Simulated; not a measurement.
# Transmission past a defect: SiC wire along [110], 4 atoms a period, H-terminated, Au placed on top of one Si, part 2 of 4

Wanted: the relaxed defect and the transmission past it, beside the channels of the perfect wire.

DFT PBE, plane waves, PAW; relaxation of a wire's period (the session's first sound run).

So far. Step 2 (The relaxed wire): The cell's length comes to 3.138 Å with spin left out.

## Step 3: Bands of the perfect wire

This step: DFT PBE, plane waves, PAW; channels and complex bands of a perfect wire.

At the relaxed period the Bloch states of the perfect wire are found at each energy: those that move forward count the open channels, and those that decay describe how a disturbance dies away inside the wire itself. An energy step of 0.035 eV is under the 0.039 eV that the program asks for its thermal average at 300 K.

The input, input.yaml:

```yaml
crystal:
  lattice:
    - [11.58, 0.0, 0.0]
    - [0.0, 10.749, 0.0]
    - [0.0, 0.0, 3.1384471262]
  atoms:
    - { symbol: H, position: [0.287120246, 0.53706541, 0.0] }
    - { symbol: Si, position: [0.367589594, 0.428076052, 0.0] }
    - { symbol: C, position: [0.65061819, 0.570227072, 0.0] }
    - { symbol: H, position: [0.707816418, 0.652152796, 0.0] }
    - { symbol: H, position: [0.706842532, 0.487419408, 0.0] }
    - { symbol: C, position: [0.458408212, 0.433441899, 0.5] }
    - { symbol: H, position: [0.488619038, 0.687049105, 0.5] }
    - { symbol: H, position: [0.511971577, 0.348164295, 0.5] }
    - { symbol: Si, position: [0.560481325, 0.570918001, 0.5] }
    - { symbol: H, position: [0.295578739, 0.312101722, 0.0] }
kpoints:
  mp_grid: { grid: [1, 1, 26] }
scf:
  occupations: { method: fermi_dirac, width: 0.05 }
hamiltonian:
  xc: pbe
output:
  transmission:
    e_range: [-1.26, 1.26]
    de: 0.035
    kmesh: [1, 1]
    reduced_basis: true
    leads: [[0, 0]]
basis:
  ecutwfc: "350 eV"
```

Run with:

```sh
$ dft run input.yaml --threads 4 --pin off --max-ram 16384MiB --backend cpu --events-out ev --progress --plain --runs-dir out
```

Numbers of over 12 decimals in the logs are rounded to 6 here.

Output:

```text
Warning: basis.ecutwfc = 350 eV is below the records' recommended 420 eV, and the density's cutoff is lower with it unless basis.ecutrho_ratio is high enough to keep the records' density cutoff: compare with a run at a higher cutoff
[...]
Crystal: 10 atoms, lattice volume = 390.653 Å³
Basis set: ecut = 350 eV, 5807 PW (Γ)
Bands: 21, of which v1, the nominal top of the filled ones, is band 11 counted from 1 (10 counted from 0)
Symmetry: 2 space group operations
[...]
k-points: 14 of 26
[...]
SCF iter   1: F=—  HF=-1869.822642 eV  |F-HF|=—  |Δ(HF+E_count)|=         —  Δρ=2.05e-3  dr2=2.11e-2  ethr=1.77e-3  ⟨swp⟩=8.3  Hψ=2177  notcnv=0  defer=5
[...]
SCF iter   7: F=-1869.833926 eV  HF=-1869.833926 eV  |F-HF|=2.05e-9  |Δ(HF+E_count)|=   2.77e-7  Δρ=2.06e-6  dr2=2.08e-8  ethr=4.55e-10  ⟨swp⟩=11.2  Hψ=1665  notcnv=0
SCF 1 converged in 7 iterations: F = -1869.833926 eV  dr2 = 2.08e-8
[...]
transmission: 4 of 24 steps passed
transmission: 8 of 24 steps passed
[...]
transmission: 24 of 24 steps passed
Second SCF, for the conductance: iteration 1, dr2 4.966e-8 eV
Second SCF, for the conductance: iteration 2, dr2 9.912e-9 eV
Second SCF, for the conductance: iteration 3, dr2 1.444e-9 eV
transmission: 4 of 24 steps passed
transmission: 8 of 24 steps passed
[...]
transmission: 24 of 24 steps passed
SCF converged after 7 iterations
Free energy (F): -1869.833926 eV
[...]
Internal energy: -1869.833926 eV  (E = F + TS)
E sigma→0 (E₀):  -1869.833926 eV
Fermi energy:    -1.755604 eV
[...]
--- Band table (eV; the first three rows and the last of 14) ---
  k-point 0: bands = [... 7 lower, -5.8229, -4.9581, -4.8722, -4.0606, 0.5556, 0.8145, 1.4274, 1.5343, ... 6 higher]
  k-point 1: bands = [... 7 lower, -5.8264, -5.0651, -4.8642, -4.1422, 0.6208, 0.8358, 1.4554, 1.5648, ... 6 higher]
  k-point 2: bands = [... 7 lower, -5.8472, -5.3058, -4.8938, -4.3601, 0.7806, 0.9005, 1.5284, 1.6495, ... 6 higher]
  k-point 13: bands = [... 7 lower, -6.2245, -6.1966, -5.8876, -5.7795, 1.2356, 1.2996, 2.8804, 2.8970, ... 6 higher]
--- Transmission ---
  basis      : 911 plane waves across, 4 finite elements along
  points     : 1, standing for a mesh of 1 x 1
  filling    : by a second SCF (3 iterations) under fermi_dirac of width 0.025852 eV on a mesh of 1 x 1 x 41, whose Fermi level is -1.753992 eV
  energies   : 73 from -1.260000 to 1.260000 eV about the Fermi level, 0.035000 eV apart; the leads are filled to 0.000000 eV, and channels, transmission and decay are at 0.000000 eV
  crystal 0  : H6Si2C2, at the sites [0, 0], period 3.1384 Å: whole cells are its period
    offset         : up to 0.0000 Å between an atom of the period and one for which it stands
    channels       : 0.000000e0 a spin
    conductance    : none, crystal 0 has no channel at the energies, or these end too early or step too widely for 300 K: set another output.transmission.e_range or a lower de, or, where they end at an eighth of basis.ecutwfc, a higher one
    slowest decay  : 0.2779 /Å at (0.0000, 0.0000)
```

Elapsed: 3.5 min, on 4 threads of Arm Neoverse V1, shared host; peak memory 1.1 GiB; 12 min of CPU time.

The column dr2 measures how far the density is from self-consistency, as an energy; F and HF (Harris–Foulkes) agree once it is small.

Numbers from this step:

| Quantity | Value |
| --- | --- |
| channels at the energy nearest the Fermi level, one spin | 0 |
| slowest decay in the lead at the energy nearest the Fermi level | 0.2779 Å⁻¹ |
| band gap | 4.616 eV |

The open channels of the lead, one spin stays at 0 for energy from -1.26 to 1.26 eV.

The slowest values at each energy, most degenerate partners merged, listed up to 1.5 1/Å. The Im kz of the slowest decaying states by energy, zero at the Fermi level:

| energy (eV) | decay 1 (Å⁻¹) | decay 2 (Å⁻¹) | decay 3 (Å⁻¹) | decay 4 (Å⁻¹) |
| --- | --- | --- | --- | --- |
| -1.190 | 0.239 | 0.272 | 0.629 | 0.656 |
| -1.015 | 0.251 | 0.275 | 0.629 | 0.653 |
| -0.805 | 0.263 | 0.279 | 0.628 | 0.649 |
| -0.595 | 0.272 | 0.280 | 0.625 | 0.643 |
| -0.385 | 0.279 | 0.282 | 0.621 | 0.636 |
| -0.210 | 0.280 | 0.285 | 0.617 | 0.629 |
| 0.000 | 0.278 | 0.290 | 0.610 | 0.621 |
| 0.210 | 0.275 | 0.293 | 0.602 | 0.611 |
| 0.385 | 0.271 | 0.294 | 0.594 | 0.602 |
| 0.595 | 0.265 | 0.295 | 0.584 | 0.590 |
| 0.805 | 0.257 | 0.294 | 0.572 | 0.576 |
| 1.015 | 0.247 | 0.292 | 0.559 | 0.561 |
| 1.190 | 0.237 | 0.289 | 0.547 | 0.548 |

By hand: a barrier of this wire, of length L, would pass T ∝ exp(−2κL) at this energy; with κ = 0.278 Å⁻¹ one decade takes ln 10 / (2κ) = 4.14 Å.

At the computed energy nearest the Fermi level there are 0 channels a spin; the gap is 4.62 eV.

[end of part 2 of 4]

[Logs are printed without paths, hosts, clocks, repeated set-up lines and the standing remarks that a program may print on its own settings, such as how far it seeks lower states.]

[Hosts, paths, dates, database ids (printed as entryN), source tags and the programs' standing remarks are cut or masked in the printed files.]
